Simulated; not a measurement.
# Levels of theory for the phonons of SiBi (built on the sites of a database entry of SnSb), part 2 of 4

Which level is worth its cost for the vibrations of SiBi (built on the sites of a database entry of SnSb)?

DFT PBEsol, scalar-relativistic, plane waves, PAW (the session's first sound run).

So far. Step 3 (Tight relaxation): The forces vanish by symmetry and the pressure is 0.000 GPa, within the tolerances set. The cell now holds 24.36 Å³/atom.

The structure was built from a prototype and need not be the compound's stable phase.

## (4) Phonons at this level, cutoff 420 eV, level PBEsol, PAW

Phonons at the base level, against which the other rungs are read.

File input.yaml:

```yaml
crystal:
  lattice:
    - [0.0, 2.8989496066, 2.8989496066]
    - [2.8989496066, 0.0, 2.8989496066]
    - [2.8989496066, 2.8989496066, 0.0]
  atoms:
    - { symbol: Si, position: [0.0, 0.0, 0.0] }
    - { symbol: Bi, position: [0.5, 0.5, 0.5] }
kpoints:
  mp_grid: { grid: [12, 12, 12] }
hamiltonian:
  xc: pbesol
scf:
  occupations: { method: methfessel_paxton, width: 0.2 }
output:
  eigenvalues: true
phonons:
  method: dfpt
  qmesh: [2, 2, 2]
  temperatures: { t_max: 1000, t_step: 50 }
  qpath:
    path:
      - [[0.0, 0.0, 0.0], [0.5, 0.0, 0.5], [0.625, 0.25, 0.625]]
      - [[0.375, 0.375, 0.75], [0.0, 0.0, 0.0], [0.5, 0.5, 0.5], [0.5, 0.25, 0.75], [0.5, 0.0, 0.5]]
    npoints: 10
```

Started as:

```
$ dft run input.yaml --threads 4 --pin off --max-ram 14336MiB --backend cpu --events-out ev --progress --plain --runs-dir out
```

Numbers of over 12 decimals in the logs are rounded to 6 here.

Output:

```text
[...]
Crystal: 2 atoms, lattice volume = 48.725 Å³
Basis set: ecut = 420 eV, 941 PW (Γ), exchange–correlation on 60×60×60 points (8 copies of the dense FFT grid, shifted against one another)
Bands: 14, of which v1, the nominal top of the filled ones, is band 10 counted from 1 (9 counted from 0)
Symmetry: 48 space group operations
k-points: 72 of 1728
[...]
SCF iter   1: F=—  HF=-12862.744436 eV  |F-HF|=—  |Δ(HF+E_count)|=         —  Δρ=2.31e-3  dr2=4.02e-3  ethr=1.77e-3  ⟨swp⟩=5.4  Hψ=5558  notcnv=0
[...]
SCF iter   9: F=-12862.742497 eV  HF=-12862.742497 eV  |F-HF|=1.82e-11  |Δ(HF+E_count)|=  1.24e-10  S|Δr|=    0.00e0  Δρ=9.60e-8  dr2=5.08e-12  ethr=1.00e-12  ⟨swp⟩=5.4  Hψ=5248  notcnv=0
SCF 1 converged in 9 iterations: F = -12862.742497 eV  dr2 = 5.08e-12
[...]
phonons: the bands overlap, so this run is a metal and interpolates without the dipole-dipole term. If the crystal is really an insulator or semiconductor, its LO-TO splitting is missing
NSCF: frozen V_eff on 72 k-points
WARN: eigensolver did not converge in 6 slots of this pass, the one above among them; of largest residual over every band (k=17): 1 band(s) unlocked (lowest unlocked band 13, counted from 0; max residual 3.84e-4 eV among the unlocked bands, 3.84e-4 eV over every band); of lowest unlocked band (k=1): band 13
[...]
DFPT response loops at q = (0, 0, 0) (fractional): preconditioner auto → Kerker (q_TF=auto, 2.332 Å⁻¹) (partly filled bands, converged f_vac=0.000); β = 1.00, the filter's whole step (`scf.mixing.beta` (0.50) is not read by the response loops under this deck's `scf.mixing.preconditioner`; to damp them name `kerker` or `kerker_dos`, under which they read `scf.mixing.beta`, and type it under 1.00, their step now; both keys bind the ground state too); Broyden in place of MSR1
[...]
SCF converged after 9 iterations
[...]
Free energy (F): -12862.742497 eV
[...]
Internal energy: -12862.742272 eV  (E = F + TS)
E sigma→0 (E₀):  -12862.742440 eV
Entropy (-TS):   -0.000225 eV (-0.113 meV/atom)
Fermi energy:    10.118852 eV
[...]
--- Band table (eV; the first three rows and the last of 72) ---
  k-point 0: bands = [... 6 lower, 7.3945, 9.4228, 9.4228, 9.4228, 14.9993, 14.9993, 14.9993, 15.5309]
  k-point 1: bands = [... 6 lower, 6.7540, 9.4288, 9.4288, 9.8416, 14.4818, 14.4818, 14.5699, 15.5163]
  k-point 2: bands = [... 6 lower, 5.5390, 9.4589, 9.4589, 10.4040, 13.5348, 13.5348, 13.8104, 15.6788]
  k-point 71: bands = [... 6 lower, 2.9486, 5.3880, 5.3880, 11.4200, 11.6401, 15.7764, 15.7764, 18.6613]
--- Phonons (Γ-DFPT): 2 representative perturbations + reference (Σ response iterations 6) ---
  ASR residual: 1.922e-4 → 0.000e0 eV/Å²; symmetrization residual: 2.954e-6 eV/Å²
  ASR residual per site (eV/Å²): 4.21e-5 1.92e-4
  Γ frequencies (cm⁻¹): 0.00 0.00 0.00 139.95 139.95 139.95
--- Phonons (arbitrary-q DFPT): 3 irreducible q on the 2×2×2 mesh ---
  q = [0.0000, 0.0000, 0.0000] (star 1, of the zone-centre solve; hermiticity 3.31e-6, symmetrization 9.13e-13): -0.00 -0.00 -0.00 139.95 139.95 139.95
  q = [0.0000, 0.0000, -0.5000] (star 4, 2 solved perturbations on 476 of 1728 k-point pairs; hermiticity 9.21e-14, symmetrization 7.08e-13): 78.64 78.64 97.82 219.00 219.00 255.39
  q = [0.0000, -0.5000, -0.5000] (star 3, 4 solved perturbations in 886 linear systems a pass and spin channel, the states on 280 of 1728 k-point pairs; hermiticity 8.56e-7, symmetrization 5.77e-13): 26.68 26.68 48.65 125.45 125.45 177.90
  sum rule: each row above includes the acoustic sum rule's correction from the zone centre's row sums; it moved no ω² by more than (0.64 cm⁻¹)²
  mesh force constants: q→R imaginary residual 3.13e-17; ASR residual 1.922e-4 → 0.000e0 eV/Å²; symmetrization residual 4.441e-15 eV/Å²
  interpolated dispersion: 62 rows × 6 modes
  density of states and harmonic sums: on the 18×18×18 q-mesh, interpolated from the force constants of a 2×2×2 supercell (no non-analytic term)
  largest difference from the sums on the solved wave vectors: F 3.02e-2 eV, S 6.25e-5 and C_V 3.23e-5 eV/K
  zero-point energy: 0.047778 eV/cell   skipped modes (ω ≤ 0): 3   left out of the sums: 8.57e-5 of the cell's modes: C_V's classical limit lies that fraction below 3 k_B per atom; for a crystal, a wire or a layer, F and S can be off by more, and a phonons.interpolated_qmesh denser along its periods is the remedy for the sampling
```

Run time: 41 s. Hardware: 4 threads of Arm Neoverse V1, shared host; peak memory 1.1 GiB.

The column dr2 measures how far the density is from self-consistency, as an energy; F and HF (Harris–Foulkes) agree once it is small.

Numbers from this step:

```
sum-rule residual before enforcement                       : 1.92e-4 eV/Å²
lowest frequency on the path                               : 0 cm⁻¹
point group                                                : m-3m
highest frequency on the path or at a solved wavevector    : 255.4 cm⁻¹
mean frequency                                             : 128.5 cm⁻¹
Debye temperature (second moment)                          : 267 K
logarithmic mean frequency                                 : 111 cm⁻¹
highest optical mode at the zone centre (no LO-TO term)    : 139.9 cm⁻¹
lowest optical zone-centre mode                            : 139.9 cm⁻¹
lowest mode on the q mesh (acoustic modes at Γ apart)      : 26.68 cm⁻¹
zero-point energy per atom                                 : 23.89 meV
heat capacity at 300 K                                     : 23.99 J/(mol atoms K)
vibrational entropy at 300 K                               : 41.14 J/(mol atoms K)
edges of the widest gap between branches, on path and mesh : 97.8, 125.4 cm⁻¹
```

Patterns of degenerate modes are one choice out of their space. Modes at Γ, with each element's share of the kinetic energy:

| mode | frequency (cm⁻¹) | symmetry | Si % | Bi % |
| --- | --- | --- | --- | --- |
| 1 | 0.0 | acoustic | 12 | 88 |
| 2 | 0.0 | acoustic | 12 | 88 |
| 3 | 0.0 | acoustic | 12 | 88 |
| 4 | 139.9 | T1u | 88 | 12 |
| 5 | 139.9 | T1u | 88 | 12 |
| 6 | 139.9 | T1u | 88 | 12 |

Displacements in mode 4 (139.9 cm⁻¹), the largest set to 1:
```
Si1  0.00  1.00 -0.70
Bi2  0.00 -0.13  0.09
```

Interpolated from a 2×2×2 q mesh, rough between the solved points. The phonon branches at the labelled points (cm⁻¹):

```csv
point,branch 1,branch 2,branch 3,branch 4,branch 5,branch 6
Γ,0,0,0,140,140,140
halfway,49,49,75,169,169,185
X,27,27,49,125,125,178
halfway,38,43,55,136,142,183
U,54,65,65,160,176,195
jump to K,54,65,65,160,176,195
halfway,62,66,80,184,195,209
Γ,0,0,0,140,140,140
halfway,61,61,74,182,182,204
L,79,79,98,219,219,255
halfway,69,73,84,191,203,224
W,61,62,62,161,186,186
halfway,46,49,58,144,153,186
X,27,27,49,125,125,178
```

The phonon branches as a text plot (rows in cm⁻¹):

```
    250 |                                      *****
    239 |                                     *     *
    229 |                                            **
    218 |                    ***             *  ****
    208 |                  ******           * **    ****
    197 |                ***    **           *       * **
    186 |      *****   **   ******         **         ** ******
    176 |    **     ***   **     ***                    *      **
    165 |   *****        *        **      **             *****
    154 |  *     *      ***         *    **                 **
    144 |**       **   **            *****                    *
    133 |           * **                                      **
    122 |            **                                         *
    112 |
    101 |                                       ***
     90 |                                     **   ***
     80 |      *            *****            * *********
     69 |    ** **        ********         ****      *****
     59 |   *     **   *****    ****        *           *******
     48 |  * *****  ******        ***     **                 ****
     37 |   *     **   *            *    *                    **
     27 | **        ***              *   *                     **
     16 | *                          *  *
      5 |*                            **
         Γ           X  U|K            Γ         L        W     X
```

Acoustic zeros apart, the lowest mode solved is real, 26.7 cm⁻¹.

## (5) Relaxation at the next level, cutoff 420 eV, level LDA, PAW

LDA is the simplest rung. It overbinds, so a smaller cell is to be expected. The cell is relaxed at this level first, starting from the base cell; the level goes from PBEsol, PAW to LDA, PAW.

This step: DFT LDA, scalar-relativistic, plane waves, PAW.

input.yaml, the sections that differ from step 4:

```yaml
hamiltonian:
  xc: lda
output:
  forces: true
  stress: true
  eigenvalues: true
  write_density: true
  write_potential: true
  elf: true
  volumetric_format: npy
relax:
  adjacent_minimum: "off"
  f_tol: 0.001
  max_steps: 60
  cell: { stress_tol: 0.01 }
# crystal, kpoints, scf: as in step 4
# phonons: removed
```

Output:

```text
[...]
Crystal: 2 atoms, lattice volume = 48.725 Å³
Basis set: ecut = 420 eV, 941 PW (Γ)
Bands: 14, of which v1, the nominal top of the filled ones, is band 10 counted from 1 (9 counted from 0)
Symmetry: 48 space group operations
[...]
k-points: 72 of 1728
[...]
k-point 71: bands = [... 6 lower, 3.0244, 5.4427, 5.4427, 11.5763, 11.7647, 15.9596, 15.9596, 18.8662]
--- Relaxed structure (4 steps of the walk, 4 accepted, 1 SCFs on fresh bases) ---
[...]
cell:  # Å, volume = 47.8345 Å³
    - [0, 2.881180, 2.881180]
    - [2.881180, 0, 2.881180]
    - [2.881180, 2.881180, 0]
  atoms:
    - { symbol: Si, position: [0, 0, 0] }
    - { symbol: Bi, position: [0.500000, 0.500000, 0.500000] }
[key lines of the parts left out:]
SCF converged after 6 iterations
Free energy (F): -12693.759175 eV
Fermi energy:    10.243527 eV
P = ⅓ Tr σ = -0.0019 GPa (-0.019 kbar)
```

It took 4.9 s on 4 threads; peak memory 0.38 GiB.

The steps of the relaxation:

| step | energy less that of the first step (eV) | largest force component (eV/Å) | pressure (GPa) | volume (Å³) |
| --- | --- | --- | --- | --- |
| 1 | 0.0000 | 0.0000 | -1.27 | 48.73 |
| 2 | -0.0012 | 0.0000 | 1.17 | 47.09 |
| 3 | -0.0038 | 0.0000 | -0.04 | 47.86 |
| 4 | -0.0038 | 0.0000 | 0.00 | 47.83 |
| 5* | -0.0036 | 0.0000 | 0.00 | 47.83 |

Relaxation steps marked * repeat the geometry before them on a plane-wave basis chosen anew for their cell, so energy and pressure can jump there.

Forces are held to the 48 operations that the run works with; a distortion that breaks them can't arise in this run.

| conventional cell, symmetrised | before | after | change |
| --- | --- | --- | --- |
| a (Å) | 5.798 | 5.762 | -0.6 % |
| b (Å) | 5.798 | 5.762 | -0.6 % |
| c (Å) | 5.798 | 5.762 | -0.6 % |
| volume (Å³/atom) | 24.36 | 23.92 | -1.8 % |

The relaxed structure:

```cif
data_structure
_symmetry_space_group_name_H-M 'P 1'
_symmetry_Int_Tables_number 1
_cell_length_a 4.0746
_cell_length_b 4.0746
_cell_length_c 4.0746
_cell_angle_alpha 60.000
_cell_angle_beta 60.000
_cell_angle_gamma 60.000
_cell_volume 47.83
loop_
_atom_site_label
_atom_site_type_symbol
_atom_site_fract_x
_atom_site_fract_y
_atom_site_fract_z
_atom_site_occupancy
Si1 Si 0.00000 0.00000 0.00000 1
Bi2 Bi 0.50000 0.50000 0.50000 1
```

This step gave:

```yaml
pressure: -0.001862 GPa
volume_per_atom: 23.92 Å³
```

Electrostatic potential energy in the ac plane of the conventional cell at fractional y = 0.000, with atoms of Si and Bi within 0.2 Å of it. With pseudopotentials it is smooth inside the atoms' cores, unlike the true potential.

Ten even steps from '0' (-87 eV) to '9' (13 eV), each cell a mean:
```
3589984001699963
6799986435899986
8999998878999999
9999999999999999
8999999999999999
6789999878999986
1379997546899851
0168986334799730
0169996335899840
3589998667999864
7899999989999988
9999999999999999
9999999989999999
7899998667899998
4689985113799975
3479973001689863
```
Columns run along a (5.8 Å; values clipped at the 3rd and 97th percentile), rows up along c (5.8 Å), edges of the conventional cell, whose origin can differ from the input's. Atoms in or near the plane, at fractional coordinates: Si at (0.00, 0.00), Si at (0.50, 0.50), Bi at (0.50, 0.00), Bi at (0.00, 0.50).

ELF in the ac plane of the conventional cell at fractional y = 0.000, with atoms of Si and Bi within 0.2 Å of it. It is the smooth field of the valence electrons, not physical close to the nuclei.

Ten even steps from '0' (0.13) to '9' (0.77), each cell a mean:
```
5698543001446985
8986444324445798
9863234444322479
7631024554300256
4431136887410244
4443368999743344
0244689667974441
0044798566985420
0144698556985430
2444579889864443
4432247998632344
5430025676310245
8741024444311368
9974334444433689
6797444102446896
6698542000447985
```
Columns run along a (5.8 Å), rows up along c (5.8 Å), edges of the conventional cell, whose origin can differ from the input's. Atoms in or near the plane, at fractional coordinates: Si at (0.00, 0.00), Si at (0.50, 0.50), Bi at (0.50, 0.00), Bi at (0.00, 0.50).

Valence density in the ac plane of the conventional cell at fractional y = 0.000, with atoms of Si and Bi within 0.2 Å of it. It is the smooth field of the valence electrons, not physical close to the nuclei.

Values in e/Å³, 16 rows by 16 columns, each cell a mean:
```
0.1 0.3 0.4 0.3 0.3 0.7 2.9 5.9 6.6 4.4 1.5 0.4 0.3 0.3 0.4 0.2
0.4 0.4 0.3 0.2 0.2 0.4 1.3 2.9 3.4 2.0 0.7 0.3 0.2 0.2 0.3 0.4
0.4 0.3 0.2 0.1 0.1 0.2 0.4 0.7 0.8 0.6 0.3 0.2 0.1 0.2 0.2 0.3
0.3 0.2 0.2 0.1 0.1 0.1 0.2 0.3 0.3 0.3 0.2 0.1 0.1 0.1 0.2 0.3
0.5 0.4 0.2 0.1 0.1 0.1 0.2 0.3 0.3 0.3 0.2 0.1 0.1 0.2 0.3 0.4
1.7 1.0 0.4 0.2 0.2 0.2 0.3 0.4 0.4 0.3 0.2 0.2 0.2 0.3 0.7 1.5
5.0 3.2 1.0 0.4 0.2 0.3 0.4 0.3 0.3 0.4 0.3 0.3 0.3 0.6 2.0 4.4
7.5 5.0 1.7 0.5 0.3 0.4 0.4 0.1 0.1 0.3 0.4 0.3 0.3 0.8 3.4 6.6
6.6 4.4 1.5 0.4 0.3 0.3 0.4 0.2 0.1 0.3 0.4 0.3 0.3 0.7 2.9 5.9
3.4 2.0 0.7 0.3 0.2 0.2 0.3 0.4 0.4 0.4 0.3 0.2 0.2 0.4 1.3 2.9
0.8 0.6 0.3 0.2 0.1 0.2 0.2 0.3 0.4 0.3 0.2 0.1 0.1 0.2 0.4 0.7
0.3 0.3 0.2 0.1 0.1 0.1 0.2 0.3 0.3 0.2 0.2 0.1 0.1 0.1 0.2 0.3
0.3 0.3 0.2 0.1 0.1 0.2 0.3 0.4 0.5 0.4 0.2 0.1 0.1 0.1 0.2 0.3
0.4 0.3 0.2 0.2 0.2 0.3 0.7 1.5 1.7 1.0 0.4 0.2 0.2 0.2 0.3 0.4
0.3 0.4 0.3 0.3 0.3 0.6 2.0 4.4 5.0 3.2 1.0 0.4 0.2 0.3 0.4 0.3
0.1 0.3 0.4 0.3 0.3 0.8 3.4 6.6 7.5 5.0 1.7 0.5 0.3 0.4 0.4 0.1
```
Columns run along a (5.8 Å), rows up along c (5.8 Å), edges of the conventional cell, whose origin can differ from the input's. Atoms in or near the plane, at fractional coordinates: Si at (0.00, 0.00), Si at (0.50, 0.50), Bi at (0.50, 0.00), Bi at (0.00, 0.50).

The volume is 23.92 Å³/atom, -1.8 % against the base level.

## (6) Phonons at this level, cutoff 420 eV, level LDA, PAW

Phonons at this level's own cell.

File input.yaml:

```yaml
crystal:
  lattice:
    - [0.0, 2.8811799415, 2.8811799415]
    - [2.8811799415, 0.0, 2.8811799415]
    - [2.8811799415, 2.8811799415, 0.0]
  atoms:
    - { symbol: Si, position: [0.0, 0.0, 0.0] }
    - { symbol: Bi, position: [0.5, 0.5, 0.5] }
kpoints:
  mp_grid: { grid: [12, 12, 12] }
hamiltonian:
  xc: lda
scf:
  occupations: { method: methfessel_paxton, width: 0.2 }
output:
  eigenvalues: true
phonons:
  method: dfpt
  qmesh: [2, 2, 2]
  temperatures: { t_max: 1000, t_step: 50 }
  qpath:
    path:
      - [[0.0, 0.0, 0.0], [0.5, 0.0, 0.5], [0.625, 0.25, 0.625]]
      - [[0.375, 0.375, 0.75], [0.0, 0.0, 0.0], [0.5, 0.5, 0.5], [0.5, 0.25, 0.75], [0.5, 0.0, 0.5]]
    npoints: 10
```

Output:

```text
[...]
Crystal: 2 atoms, lattice volume = 47.834 Å³
Basis set: ecut = 420 eV, 941 PW (Γ), exchange–correlation on 60×60×60 points (8 copies of the dense FFT grid, shifted against one another)
Bands: 14, of which v1, the nominal top of the filled ones, is band 10 counted from 1 (9 counted from 0)
Symmetry: 48 space group operations
k-points: 72 of 1728
[...]
k-point 71: bands = [... 6 lower, 3.0244, 5.4427, 5.4427, 11.5763, 11.7647, 15.9596, 15.9596, 18.8662]
[...]
ASR residual: 9.840e-5 → 0.000e0 eV/Å²; symmetrization residual: 6.044e-6 eV/Å²
  ASR residual per site (eV/Å²): 5.52e-6 9.84e-5
  Γ frequencies (cm⁻¹): 0.00 0.00 0.00 140.21 140.21 140.21
--- Phonons (arbitrary-q DFPT): 3 irreducible q on the 2×2×2 mesh ---
[...]
interpolated dispersion: 62 rows × 6 modes
[...]
[key lines of the parts left out:]
SCF converged after 9 iterations
Free energy (F): -12693.759175 eV
Fermi energy:    10.243526 eV
```

The job ended after 39 s (4 threads; peak memory 1 GiB; 2.5 min of CPU time).

The highest optical mode at the zone centre (no LO-TO term) is 140.2 cm⁻¹, +0.3 cm⁻¹ against the base run, at a volume -1.8 % from the base. Acoustic zeros apart, the lowest mode solved is real, 28.8 cm⁻¹.

## (7) Relaxation at the next level, cutoff 420 eV, level PBE, PAW

PBE is the common GGA; it tends to give cells a little large. The cell is relaxed at this level first, starting from the base cell; the level goes from PBEsol, PAW to PBE, PAW.

This step: DFT PBE, scalar-relativistic, plane waves, PAW.

File input.yaml:

```yaml
crystal:
  lattice:
    - [0.0, 2.8989496066, 2.8989496066]
    - [2.8989496066, 0.0, 2.8989496066]
    - [2.8989496066, 2.8989496066, 0.0]
  atoms:
    - { symbol: Si, position: [0.0, 0.0, 0.0] }
    - { symbol: Bi, position: [0.5, 0.5, 0.5] }
kpoints:
  mp_grid: { grid: [12, 12, 12] }
hamiltonian:
  xc: pbe
scf:
  occupations: { method: methfessel_paxton, width: 0.2 }
output:
  forces: true
  stress: true
  eigenvalues: true
  write_density: true
  write_potential: true
  elf: true
  volumetric_format: npy
relax:
  adjacent_minimum: "off"
  f_tol: 0.001
  max_steps: 60
  cell: { stress_tol: 0.01 }
```

Output:

```text
[...]
Crystal: 2 atoms, lattice volume = 48.725 Å³
Basis set: ecut = 420 eV, 941 PW (Γ), exchange–correlation on 60×60×60 points (8 copies of the dense FFT grid, shifted against one another)
Bands: 14, of which v1, the nominal top of the filled ones, is band 10 counted from 1 (9 counted from 0)
Symmetry: 48 space group operations
[...]
k-points: 72 of 1728
[...]
k-point 71: bands = [... 6 lower, 2.5433, 5.1518, 5.1518, 10.8570, 11.0752, 15.3459, 15.3459, 17.8208]
--- Relaxed structure (4 steps of the walk, 4 accepted, 1 SCFs on fresh bases) ---
[...]
cell:  # Å, volume = 50.7939 Å³
    - [0, 2.939412, 2.939412]
    - [2.939412, 0, 2.939412]
    - [2.939412, 2.939412, 0]
  atoms:
    - { symbol: Si, position: [0, 0, 0] }
    - { symbol: Bi, position: [0.500000, 0.500000, 0.500000] }
[key lines of the parts left out:]
SCF converged after 6 iterations
Free energy (F): -13031.490291 eV
Fermi energy:    9.639094 eV
P = ⅓ Tr σ = -0.0051 GPa (-0.051 kbar)
```

Elapsed: 4.6 s, on 4 threads; peak memory 0.39 GiB; 16 s of CPU time.

Step by step:

```
step  energy less that of the first step (eV)  largest force component (eV/Å)  pressure (GPa)  volume (Å³)
   1                                   0.0000                          0.0000            2.77        48.73
   2                                  -0.0070                          0.0000           -1.78        52.43
   3                                  -0.0167                          0.0000           -0.15        50.92
   4                                  -0.0168                          0.0000            0.00        50.79
  5*                                  -0.0171                          0.0000           -0.01        50.79
```

Relaxation steps marked * repeat the geometry before them on a plane-wave basis chosen anew for their cell, so energy and pressure can jump there.

The run keeps the 48 symmetry operations that it works with, so distortions that break them were not tested.

| conventional cell, symmetrised | before | after | change |
| --- | --- | --- | --- |
| a (Å) | 5.798 | 5.879 | +1.4 % |
| b (Å) | 5.798 | 5.879 | +1.4 % |
| c (Å) | 5.798 | 5.879 | +1.4 % |
| volume (Å³/atom) | 24.36 | 25.40 | +4.2 % |

Final coordinates:

```cif
data_structure
_symmetry_space_group_name_H-M 'P 1'
_symmetry_Int_Tables_number 1
_cell_length_a 4.1570
_cell_length_b 4.1570
_cell_length_c 4.1570
_cell_angle_alpha 60.000
_cell_angle_beta 60.000
_cell_angle_gamma 60.000
_cell_volume 50.79
loop_
_atom_site_label
_atom_site_type_symbol
_atom_site_fract_x
_atom_site_fract_y
_atom_site_fract_z
_atom_site_occupancy
Si1 Si 0.00000 0.00000 0.00000 1
Bi2 Bi 0.50000 0.50000 0.50000 1
```

The volume is 25.40 Å³/atom, +4.2 % against the base level.

The cell grew by 4.2 % in volume.

(Part 2 of 4 ends here.)

[Logs are printed without paths, hosts, clocks, repeated set-up lines and the standing remarks that a program may print on its own settings, such as how far it seeks lower states.]

[Hosts, paths, dates, database ids (printed as entryN), source tags and the programs' standing remarks are cut or masked in the printed files.]
